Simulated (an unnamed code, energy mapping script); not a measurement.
**Spin model of ScNiO2 in the infinite layer structure from collinear orders**

How strongly do the moments of ScNiO2 in the infinite layer structure couple under PBE+U with a computed U? The plan is to run several orders and fit a Heisenberg model.

Program: the unnamed code. Level of theory: PBE with U on Ni d by linear response, ortho-atomic projectors; plane waves, U on orthogonalised atomic orbitals unless named otherwise, collinear spin, no spin–orbit coupling. Results are calculated unless marked as measured.

**1. The structure**

The structure is tetragonal, space group P4/mmm (No. 123). Conventional cell: a = 3.831 Å, b = 3.831 Å, c = 2.882 Å, α = 90.00°, β = 90.00°, γ = 90.00°. Nearest to Sc lie 8 O at 2.40 Å. Nearest to Ni lie 4 O at 1.92 Å. Nearest to O lie 2 Ni at 1.92 Å and 4 Sc at 2.40 Å. infinite layer prototype, lattice guessed from radii. Farther neighbours and most contacts between anions are not listed.

This cell was built for the study (infinite layer prototype, lattice guessed from radii), not taken from an experiment; the compound need not form in this structure.

The cell was relaxed beforehand in the unnamed code under PBE with U = 6 eV on Ni d, ortho-atomic projectors, from parallel moments.

With a computed U no number in the result is fitted to experiment, though U carries the errors of its own one-shot run.

**2. U by linear response**

A small shift of the shell's potential moves charge, once with all else frozen (χ₀) and once with the crystal screening it (χ); U is the difference of their inverses, taken as matrices. The response is summed over a mesh of wavevectors, so that a shifted site feels less of its own images.

Input file input.yaml:

```yaml
crystal:
  lattice:
    - [3.830613561, 0.0, 0.0]
    - [0.0, 3.830613561, 0.0]
    - [0.0, 0.0, 5.764666698]
  atoms:
    - { symbol: Sc, position: [0.5, 0.5, 0.25] }
    - { symbol: Sc, position: [0.5, 0.5, 0.75] }
    - { symbol: Ni, position: [0.0, 0.0, 0.0], spin: 2.0 }
    - { symbol: Ni, position: [0.0, 0.0, 0.5], spin: -2.0 }
    - { symbol: O, position: [0.5, 0.0, 0.0] }
    - { symbol: O, position: [0.5, 0.0, 0.5] }
    - { symbol: O, position: [0.0, 0.5, 0.0] }
    - { symbol: O, position: [0.0, 0.5, 0.5] }
magnetization:
  spin_polarized: true
kpoints:
  mp_grid: { grid: [8, 8, 4] }
hamiltonian:
  xc: pbe
  hubbard:
    sites: [{ species: Ni, l: d, u_eff: linear-response }]
    projectors: ortho-atomic
    lr: { qmesh: [2, 2, 2], qmesh_shift: [0.5, 0.5, 0.5] }
scf:
  occupations: { method: fermi_dirac, width: 0.05 }
output:
  eigenvalues: true
```

Launch:

```sh
$ dft run input.yaml --threads 4 --pin off --max-ram 8192MiB --backend cpu --events-out ev --progress --plain --runs-dir out
```

Numbers of over 12 decimals in the logs are rounded to 6 here.

Log:

```text
Engine: dft, aarch64-unknown-linux-gnu
Pseudopotentials: kind: paw
Pseudopotential: Sc, paw, valence charge 11, recommended cutoff 420 eV (normal), Sc.paw
Pseudopotential: Ni, paw, valence charge 18, recommended cutoff 420 eV (normal), Ni.paw
Pseudopotential: O, paw, valence charge 6, recommended cutoff 420 eV (normal), O.paw
Functional definition: PBE
  parameter kappa = 0.804
  parameter beta = 0.066725
  exchange = pbe_x(kappa = kappa, mu = beta*pi^2/3)
  correlation = pbe_c(beta = beta)
davidson cushion auto → off  (block headroom 11 ≥ Hubbard manifold empty extent 2; pin scf.eigensolver.cushion to override)
LR-U cycle 1: input U_eff = [0.000, 0.000] eV
Crystal: 8 atoms, lattice volume = 84.588 Å³
Basis set: ecut = 420 eV, 1651 PW (Γ)
Bands: 52, of which v1, the nominal top of the filled ones, is band 41 counted from 1 (40 counted from 0)
Symmetry: 16 space group operations
Space group: P4/mmm (ITA 123), of the structure as read, at distance tolerance 4.4e-5 Å
Magnetic group: BNS 123.348 (UNI 1008), of the structure as read, at distance tolerance 4.4e-5 Å
k-points: 45 of 256
Non-local potential: Sc, projectors of the file, l = 0: 3, l = 1: 2, l = 2: 3, l = 3: 1
Non-local potential: Ni, projectors of the file, l = 0: 3, l = 1: 2, l = 2: 3, l = 3: 1
Non-local potential: O, projectors of the file, l = 0: 2, l = 1: 2, l = 2: 1
PAW form: soft (Blöchl's): semilocal exchange-correlation on the pseudo side does not see the compensation charge
PAW one-centre angular grid: Sc, 590 points (default); XC on 64 Gauss nodes
PAW one-centre angular grid: Ni, 590 points (default); XC on 64 Gauss nodes
PAW one-centre angular grid: O, 110 points (default); XC on 64 Gauss nodes
Initial density: superposition of atomic densities (chi_scale 0.1, normalization cell, long waves kept (reshape's long-wave potential 0.00 eV rms))
Starting moments: Σ|m| = 4 μB on 2 of 8 sites
Starting magnetic order: antiferromagnet; a translation exchanges its spin sublattices: spin-degenerate at every k-point
Initial wavefunctions: pseudopotential atomic-orbital guess
Functional: x = pbe(κ = 0.804, μ = 0.219515), c = pbe(β = 0.066725)
iter 1 solved again at ethr=5.93e-2 eV; its pass at ethr=1.00e-1 eV (dr2=4.86e1 eV) is discarded
SCF iter   1: F=—  HF=-18232.456033 eV  |F-HF|=—  |Δ(HF+E_count)|=         —  Δρ=1.82e-1 (↑1.82e-1 ↓1.82e-1)  dr2=4.83e1  dr2_m=1.10e1  M=0.000 μB ∫|m|=0.643 μB  β_m=0.30  ethr=5.93e-2  ⟨swp⟩=2.0  Hψ=10717  notcnv=0
preconditioner: auto → Kerker (q_TF=auto, 2.714 Å⁻¹)  [metal: Δε(μ)=0.023 eV  Ē_g=13.433 eV  σ=0.050 eV  W_gap=0.11  n_scr=28 (ndim 8)  ℏωp=31.8 eV  f_vac=0.000  D(μ)=1.87/eV (n_scr^D=14)]
spin=Collinear: Kerker preconditioning applied to the charge; magnetization (m = ρ↑ − ρ↓) channel mixes plain (no charge-response kernel on spin).
iter 2 solved again at ethr=2.64e-3 eV; its pass at ethr=5.88e-2 eV (dr2=2.16e0 eV) is discarded
SCF iter   2: F=—  HF=-18226.432945 eV  |F-HF|=—  |Δ(HF+E_count)|=    6.02e0  Δρ=6.88e-2 (↑6.88e-2 ↓6.88e-2)  dr2=2.09e0  dr2_m=2.20e0  M=0.000 μB ∫|m|=1.471 μB  β_m=0.30  ethr=2.64e-3  ⟨swp⟩=3.4  Hψ=9966  notcnv=0  defer=3
SCF iter   3: F=—  HF=-18226.172119 eV  |F-HF|=—  |Δ(HF+E_count)|=   2.61e-1  Δρ=5.74e-2 (↑5.74e-2 ↓5.74e-2)  dr2=2.79e0  dr2_m=1.92e0  M=0.000 μB ∫|m|=1.137 μB  β_m=0.30  ethr=2.55e-3  ⟨swp⟩=3.6  Hψ=5277  notcnv=0  defer=2
SCF iter   4: F=—  HF=-18225.938218 eV  |F-HF|=—  |Δ(HF+E_count)|=   2.34e-1  Δρ=3.55e-2 (↑3.55e-2 ↓3.55e-2)  dr2=3.21e-1  dr2_m=7.52e-1  M=0.000 μB ∫|m|=1.246 μB  β_m=0.30  ethr=2.55e-3  ⟨swp⟩=3.0  Hψ=4770  notcnv=0  defer=1
SCF iter   5: F=—  HF=-18226.012237 eV  |F-HF|=—  |Δ(HF+E_count)|=   7.40e-2  Δρ=2.34e-2 (↑2.34e-2 ↓2.34e-2)  dr2=1.10e-1  dr2_m=3.79e-1  M=0.000 μB ∫|m|=1.240 μB  β_m=0.30  ethr=3.92e-4  ⟨swp⟩=4.2  Hψ=6483  notcnv=0  defer=1
SCF iter   6: F=—  HF=-18226.034637 eV  |F-HF|=—  |Δ(HF+E_count)|=   2.24e-2  Δρ=1.85e-2 (↑1.85e-2 ↓1.85e-2)  dr2=6.51e-2  dr2_m=2.43e-1  M=0.000 μB ∫|m|=1.189 μB  β_m=0.30  ethr=1.34e-4  ⟨swp⟩=3.2  Hψ=5124  notcnv=0  defer=2
Mixer restart at iter 6: flushing history
spin-set hold released at iteration 6 (site moments contracting): the magnetisation degrees of freedom join the quasi-Newton model from the next iteration; the mixer history was flushed
SCF iter   7: F=—  HF=-18226.053097 eV  |F-HF|=—  |Δ(HF+E_count)|=   1.85e-2  Δρ=1.56e-2 (↑1.56e-2 ↓1.56e-2)  dr2=2.36e-2  dr2_m=1.84e-1  M=0.000 μB ∫|m|=1.113 μB  β_m=0.65  ethr=7.94e-5  ⟨swp⟩=3.4  Hψ=4892  notcnv=0  defer=2
[...]
SCF 1 converged in 22 iterations: F = -18226.084091 eV  dr2 = 1.59e-12
[...]
LR-U reference ψ shed before the perturbed-orbit SCFs — 0.12 GiB of wavefunction and exchange-operator storage released
NSCF: frozen V_eff on 45 k-points
NSCF: frozen V_eff on 288 k-points
DFPT response loops at q = (0.25, 0.25, 0.25) (fractional): preconditioner auto → Kerker (q_TF=auto, 2.714 Å⁻¹) (partly filled bands, converged f_vac=0.000); β = 1.00, the filter's whole step (`scf.mixing.beta` (0.30) is not read by the response loops under this deck's `scf.mixing.preconditioner`; to damp them name `kerker` or `kerker_dos`, under which they read `scf.mixing.beta`, and type it under 1.00, their step now; both keys bind the ground state too); Broyden in place of MSR1
LR-U cycle 1: largest |computed − input| of the U and V asked for = 7.6569 eV
LR-U result after 1 cycle(s), on the 2×2×2 q mesh at shift [0.5, 0.5, 0.5]:
  orbit [2]: n₀ = 8.7067, χ₀ = -0.7788 eV⁻¹, χ = -0.1119 eV⁻¹, U = 7.657 eV, projected Ū = 7.657 eV over the magnetic orbit of site 2 (written back: yes)
  orbit [3]: n₀ = 8.7067, χ₀ = -0.7788 eV⁻¹, χ = -0.1119 eV⁻¹, U = 7.657 eV, projected Ū = 7.657 eV over the magnetic orbit of site 2 (written back: yes)
  q = [0.2500, 0.2500, 0.2500], weight 1.0000: sites [2] shifted on 144 pairs of k-points with 52 bands, 14 passes, the loops' stops and last bands leave some 5.0e-5 eV⁻¹ in χ
[...]
spin=Collinear: Kerker preconditioning applied to the charge; magnetization (m = ρ↑ − ρ↓) channel mixes plain (no charge-response kernel on spin).
[...]
spin-set hold released at iteration 6 (site moments contracting): the magnetisation degrees of freedom join the quasi-Newton model from the next iteration; the mixer history was flushed
[...]
SCF 2 converged in 15 iterations: F = -18221.499415 eV  dr2 = 2.51e-8
[...]
SCF converged after 15 iterations
Magnetization: 0.0000 μB (41.0000 up, 41.0000 down)
Absolute magnetization: 1.8459 μB (∫|ρ↑−ρ↓|, with the PAW one-centre terms)
Spin contamination: 0.8246 ħ² per cell (⟨S²⟩ above its minimum at these occupations)
Per-site moments (μB) at R_I (Å): [(1.390002470309718e-17, 0.988741), (-1.3902469013019412e-17, 0.988741), (0.789530, 0.790064), (-0.789530, 0.790064), (-0.021819, 0.790064), (0.021819, 0.790064), (-0.021819, 0.790064), (0.021819, 0.790064)]
Free energy (F): -18221.499415 eV
Harris-Foulkes:  -18221.499415 eV  (|F-HF|=6.30e-9)
Internal energy: -18221.479603 eV  (E = F + TS)
E sigma→0 (E₀):  -18221.489509 eV
Entropy (-TS):   -0.019812 eV (-2.476 meV/atom)
Fermi energy:    13.542682 eV
--- Per-component energies (eV) ---
  E_band       = -929.048344
  E_kinetic    = 1790.806516
  E_local      = -10964.136375  (includes V_loc(G=0)·N_el)
  E_nonlocal   = 1652.610569
  E_hartree    = 4480.395695
  E_xc         = -673.858408
  E_vxc        = -854.424647  (∫ρ·V_xc dr)
  E_hubbard    = 3.438060  (on-site DFT+U / exact-exchange correction)
  E_vhub       = -60.368790  (the Hubbard potential's part of the band-sum identity)
  E_paw        = -5819.215800  (= ΣΔE_a)
  E_vpaw       = -1454.328399  (= ΣTr[D̂ρ^β])
  E_aug_tail   = 0.010548  (compensation charges beyond the density's cutoff)
  E_ewald      = -8691.530409
  E_smearing   = -0.019812  (= −TS)
  E_closure    = -0.000000  (closes the sum)
  Σ components = -18221.499415   (vs F -18221.499415, Δ=0.00e0)
--- Band table (eV; the first three rows and the last of 90) ---
  k-point 0 ↑: bands = [... 37 lower, 10.3369, 10.3369, 10.9873, 11.5363, 12.6453, 15.2127, 15.3257, 15.3698, ... 7 higher]
  k-point 1 ↑: bands = [... 37 lower, 10.3439, 10.3439, 10.4278, 11.3786, 13.1423, 15.2278, 15.3083, 15.8124, ... 7 higher]
  k-point 2 ↑: bands = [... 37 lower, 10.3296, 10.3296, 10.4287, 11.1532, 14.4285, 14.4444, 15.2594, 15.2742, ... 7 higher]
  k-point 44 ↓: bands = [... 37 lower, 11.4828, 11.8554, 11.8554, 14.9037, 15.1106, 15.2068, 15.2488, 15.2548, ... 7 higher]
Occupation matrices written to <dir>
```

Run time: 2.5 min. Hardware: 4 threads of Arm Neoverse V2, shared host; peak memory 2.2 GiB.

The response of each shell:

```csv
site,electrons,χ₀ (1/eV),χ (1/eV),U (eV)
Ni3,8.707,-0.7788,-0.1119,7.66
Ni4,8.707,-0.7788,-0.1119,7.66
```

For Ni3 the on-site elements alone give 1/χ₀ − 1/χ = 7.65 eV, the inverses of the full matrices 7.66 eV, and the program reports 7.66 eV. The state, moments and gap printed next belong to the closing SCF at this U.

The mean over each element's sites is typed into the runs below, where the first set of runs used U = 6 eV on Ni d, ortho-atomic projectors.

**3. One set of occupation matrices for all orders**

A corrected shell can settle in several orbital fillings. One parallel run, with an occupation width a fifth wider than the orders use, therefore is to supply the occupation matrices. All orders start from them.

Input file input.yaml:

```yaml
crystal:
  lattice:
    - [3.830613561, 0.0, 0.0]
    - [0.0, 3.830613561, 0.0]
    - [0.0, 0.0, 2.882333349]
  atoms:
    - { symbol: Sc, position: [0.5, 0.5, 0.5] }
    - { symbol: Ni, position: [0.0, 0.0, 0.0], spin: 2.0 }
    - { symbol: O, position: [0.5, 0.0, 0.0] }
    - { symbol: O, position: [0.0, 0.5, 0.0] }
magnetization:
  spin_polarized: true
kpoints:
  mp_grid: { grid: [10, 10, 12] }
hamiltonian:
  xc: pbe
  hubbard:
    sites: [{ species: Ni, l: d, u_eff: 7.66 }]
    projectors: ortho-atomic
scf:
  occupations: { method: fermi_dirac, width: 0.06 }
output:
  eigenvalues: true
```

Log:

```text
[...]
Crystal: 4 atoms, lattice volume = 42.294 Å³
Basis set: ecut = 420 eV, 809 PW (Γ)
Bands: 26, of which v1, the nominal top of the filled ones, is band 21 counted from 1 (20 counted from 0)
Symmetry: 16 space group operations
[...]
k-points: 147 of 1200
[...]
Starting moments: Σ|m| = 2 μB on 1 of 4 sites
[...]
SCF iter   1: F=—  HF=-9112.609003 eV  |F-HF|=—  |Δ(HF+E_count)|=         —  Δρ=2.59e-1 (↑5.35e-2 ↓2.59e-1)  dr2=2.84e1  dr2_m=5.07e0  M=0.406 μB ∫|m|=0.481 μB  β_m=0.30  ethr=3.10e-3  ⟨swp⟩=4.5  Hψ=26179  notcnv=0
[...]
SCF iter  23: F=-9110.759621 eV  HF=-9110.759621 eV  |F-HF|=1.96e-9  |Δ(HF+E_count)|=   1.21e-8  Δρ=2.15e-6 (↑2.15e-6 ↓1.55e-6)  dr2=3.60e-9  dr2_m=1.64e-10  M=0.773 μB ∫|m|=0.944 μB  ethr=1.77e-11  ⟨swp⟩=1.5  Hψ=23587  notcnv=0
SCF 1 converged in 23 iterations: F = -9110.759621 eV  dr2 = 3.60e-9
[...]
Symmetry: 1 space group operations
k-points: 604 of 1200 (time reversal used)
[...]
SCF 2 converged in 15 iterations: F = -9110.759621 eV  dr2 = 8.70e-9
an SCF from ferromagnetic starting moments (0.00, 2.00, 0.00, 0.00 Bohr magnetons, atom by atom) closed no lower than the state that the run had reached (+0.00 meV in free energy), which stands; the SCF set out from the atoms and, under a Hubbard term, can stand on another filling of the shells than the run's state, so that by this SCF it is not known whether that order lies lower
SCF converged after 23 iterations
an eigenvalue changed by more than its tolerance at an iteration that met the thresholds in force, so the SCF went on 1 time: the last check found none over its tolerance
Magnetization: 0.7734 μB (20.8867 up, 20.1133 down)
Absolute magnetization: 0.9429 μB (∫|ρ↑−ρ↓|, with the PAW one-centre terms)
[...]
Per-site moments (μB) at R_I (Å): [(-0.00209032, 0.988741), (0.793049, 0.790064), (-0.023554, 0.790064), (-0.023554, 0.790064)]
Free energy (F): -9110.759621 eV
[...]
Internal energy: -9110.750640 eV  (E = F + TS)
E sigma→0 (E₀):  -9110.755130 eV
Entropy (-TS):   -0.008982 eV (-2.245 meV/atom)
Fermi energy:    13.537368 eV
[...]
--- Band table (eV; the first three rows and the last of 294) ---
  k-point 0 ↑: bands = [... 17 lower, 10.2304, 10.3536, 10.3536, 10.9934, 12.5938, 15.1974, 15.3997, 15.6053, ... 1 higher]
  k-point 1 ↑: bands = [... 17 lower, 10.1797, 10.3359, 10.3359, 10.7267, 12.8307, 15.2052, 15.6142, 15.7990, ... 1 higher]
  k-point 2 ↑: bands = [... 17 lower, 10.1443, 10.2218, 10.2962, 10.2962, 13.4765, 15.2270, 16.0933, 16.2700, ... 1 higher]
  k-point 146 ↓: bands = [... 17 lower, 11.7174, 11.7174, 12.7351, 12.9320, 14.9548, 14.9548, 15.5632, 16.3865, ... 1 higher]
Occupation matrices written to <dir>
```

It took 71 s on 4 threads; peak memory 1.5 GiB.

Numbers from this step:

```
final state                       : ferromagnetic
electrons in the corrected shells : 8.784 e
largest moment                    : 0.793 μB
```

**4. Parallel start in cell A (8 atoms)**

Each cell gets its own parallel run on the same mesh, so that most of the mesh error cancels in the differences.

Input file input.yaml:

```yaml
crystal:
  lattice:
    - [3.830613561, 0.0, 0.0]
    - [0.0, 3.830613561, 0.0]
    - [0.0, 0.0, 5.764666698]
  atoms:
    - { symbol: Sc, position: [0.5, 0.5, 0.25] }
    - { symbol: Sc, position: [0.5, 0.5, 0.75] }
    - { symbol: Ni, position: [0.0, 0.0, 0.0], spin: 2.0 }
    - { symbol: Ni, position: [0.0, 0.0, 0.5], spin: 2.0 }
    - { symbol: O, position: [0.5, 0.0, 0.0] }
    - { symbol: O, position: [0.5, 0.0, 0.5] }
    - { symbol: O, position: [0.0, 0.5, 0.0] }
    - { symbol: O, position: [0.0, 0.5, 0.5] }
magnetization:
  spin_polarized: true
kpoints:
  mp_grid: { grid: [10, 10, 6] }
hamiltonian:
  xc: pbe
  hubbard:
    sites:
      - { species: Ni, l: d, u_eff: 7.66 }
      - { site: 2, l: d, u_eff: 7.66, starting_ns: [{ spin: up, occupation_matrix: ni2_major }, { spin: down, occupation_matrix: ni2_minor }] }
      - { site: 3, l: d, u_eff: 7.66, starting_ns: [{ spin: up, occupation_matrix: ni2_major }, { spin: down, occupation_matrix: ni2_minor }] }
    projectors: ortho-atomic
    occupation_matrices:
      ni2_major:
        matrix:
          - [0.937, 0.0, 0.0, 0.0, 0.0]
          - [0.0, 0.983, 0.0, 0.0, 0.0]
          - [0.0, 0.0, 0.983, 0.0, 0.0]
          - [0.0, 0.0, 0.0, 0.907, 0.0]
          - [0.0, 0.0, 0.0, 0.0, 0.986]
      ni2_minor:
        matrix:
          - [0.913, 0.0, 0.0, 0.0, 0.0]
          - [0.0, 0.978, 0.0, 0.0, 0.0]
          - [0.0, 0.0, 0.978, 0.0, 0.0]
          - [0.0, 0.0, 0.0, 0.136, 0.0]
          - [0.0, 0.0, 0.0, 0.0, 0.983]
scf:
  occupations: { method: fermi_dirac, width: 0.05 }
output:
  eigenvalues: true
```

Log:

```text
[...]
Crystal: 8 atoms, lattice volume = 84.588 Å³
Basis set: ecut = 420 eV, 1651 PW (Γ)
Bands: 52, of which v1, the nominal top of the filled ones, is band 41 counted from 1 (40 counted from 0)
Symmetry: 32 space group operations
[...]
k-points: 84 of 600
[...]
Starting moments: Σ|m| = 4 μB on 2 of 8 sites
[...]
SCF iter   1: F=—  HF=-18228.182040 eV  |F-HF|=—  |Δ(HF+E_count)|=         —  Δρ=2.03e-1 (↑4.77e-2 ↓2.03e-1)  dr2=3.50e1  dr2_m=5.53e0  M=1.783 μB ∫|m|=1.808 μB  β_m=0.30  ethr=3.10e-3  ⟨swp⟩=5.9  Hψ=27059  notcnv=0
[...]
SCF iter  15: F=-18221.516480 eV  HF=-18221.516480 eV  |F-HF|=1.10e-9  |Δ(HF+E_count)|=   2.77e-8  Δρ=1.48e-6 (↑9.84e-7 ↓1.48e-6)  dr2=2.31e-9  dr2_m=6.82e-10  M=1.548 μB ∫|m|=1.888 μB  ethr=6.91e-11  ⟨swp⟩=1.4  Hψ=21888  notcnv=0
SCF 1 converged in 15 iterations: F = -18221.516480 eV  dr2 = 2.31e-9
[...]
SCF converged after 15 iterations
Magnetization: 1.5484 μB (41.7742 up, 40.2258 down)
Absolute magnetization: 1.8866 μB (∫|ρ↑−ρ↓|, with the PAW one-centre terms)
[...]
Per-site moments (μB) at R_I (Å): [(-0.00187353, 0.988741), (-0.00187353, 0.988741), (0.793363, 0.790064), (0.793363, 0.790064), (-0.023475, 0.790064), (-0.023475, 0.790064), (-0.023475, 0.790064), (-0.023475, 0.790064)]
Free energy (F): -18221.516480 eV
[...]
Internal energy: -18221.503821 eV  (E = F + TS)
E sigma→0 (E₀):  -18221.510150 eV
Entropy (-TS):   -0.012658 eV (-1.582 meV/atom)
Fermi energy:    13.537236 eV
[...]
--- Specified on-site occupations, and those of the state reported ---
  electrons in the specified blocks: 17.5680 specified, 17.5673 found
  site 2 (l=d) ↓: largest change of an orbital's occupation 0.0005; electrons 3.9880 specified, 3.9873 found; spectral distance 0.0008
[...]
site 2 (l=d) ↑: largest change of an orbital's occupation 0.0004; electrons 4.7960 specified, 4.7963 found; spectral distance 0.0005
[...]
--- Band table (eV; the first three rows and the last of 168) ---
  k-point 0 ↑: bands = [... 37 lower, 10.2304, 10.3536, 10.3536, 10.9933, 11.0599, 12.5922, 15.1966, 15.3225, ... 7 higher]
  k-point 1 ↑: bands = [... 37 lower, 10.1976, 10.3359, 10.3359, 10.7267, 10.9695, 12.8291, 15.2044, 15.3134, ... 7 higher]
  k-point 2 ↑: bands = [... 37 lower, 10.2187, 10.2224, 10.2962, 10.2962, 10.7334, 13.4749, 15.2261, 15.2890, ... 7 higher]
  k-point 83 ↓: bands = [... 37 lower, 11.8633, 11.8633, 11.8633, 15.1966, 15.1966, 15.2436, 15.2436, 15.8293, ... 7 higher]
Occupation matrices written to <dir>
```

Run time: 16 s. Hardware: 4 threads; peak memory 0.89 GiB; 61 s of CPU time.

Spin moment in the sphere by atom:

```csv
atom,spin moment in the sphere (μB)
Sc1,-0.002
Sc2,-0.002
Ni3,0.793
Ni4,0.793
O5,-0.023
O6,-0.023
O7,-0.023
O8,-0.023
```

The run ends ferromagnetic.

(Continued in part 2 of 3.)

[Logs and program files are shortened in this print: banners, set-up blocks, solver, clock and traceback lines can be left out without a mark of their own.]

[Logs are printed without paths, hosts, clocks, repeated set-up lines and the standing remarks that a program may print on its own settings, such as how far it seeks lower states.]

[Hosts, paths, dates, database ids (printed as entryN), source tags and the programs' standing remarks are cut or masked in the printed files.]

[Where a cell is said to come from a database of computed structures, the database is the Materials Project.]
